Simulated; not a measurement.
Computed results, one entry a study.

## Ge in Cu(111), 2x2: scattering by a point defect

The cell holds 44 atoms: 43 Cu and 1 Ge. Its edges and angles: a = 5.112 Å, b = 5.112 Å, c = 23.005 Å, α = 86.8°, β = 93.2°, γ = 120.0°. It derives from Cu. Regions: lead, 24 atoms (24 Cu); scattering region, 20 atoms (19 Cu and 1 Ge). The structure is stacked along c, and the current runs across the ab planes.

| Property | Result |
| --- | --- |
| method | plane-wave DFT, PBE, PAW files; relaxation with the lead's layers held; PAW set soft_1 (and 2 further levels or steps) |
| program | unnamed code |
| settings of one run | cutoff 420 eV, 5×5×1 k-mesh, Fermi-Dirac occupations, smearing width 0.1 eV, face Cu(111), defect Ge, site substitutional, lateral cell 2x2, PAW set soft 1 |
| cost | 3 runs, 8.3 min in all on 4 threads of Intel Xeon Platinum 8488C (Sapphire Rapids), shared host (the runs of this entry) |
| notes | This run has no spin polarisation although its electron count is odd. |
| share of channels that pass, rigid | 0.853 |
| area resistance, rigid | 0.160 fΩ m² |
| resistivity per at.% from the area resistance, times 3/4, rigid | 2.30 µΩ cm |
| share of channels that pass, relaxed | 0.861 |
| area resistance, relaxed | 0.146 fΩ m² |
| resistivity per at.% from the area resistance, times 3/4, relaxed | 2.10 µΩ cm |

The plane of defects adds 0.15 fΩ m². Scaled to one atomic per cent that is 2.8 µΩ cm as it stands and 2.1 with the factor 3/4 for isotropic scattering on a spherical Fermi surface. These are rough estimates of the dilute value, not bounds. One Ge in each 2x2 cell reflects 14 % of the lead's channels.

[Hosts, paths, dates, database ids (printed as entryN), source tags and the programs' standing remarks are cut or masked in the printed files.]
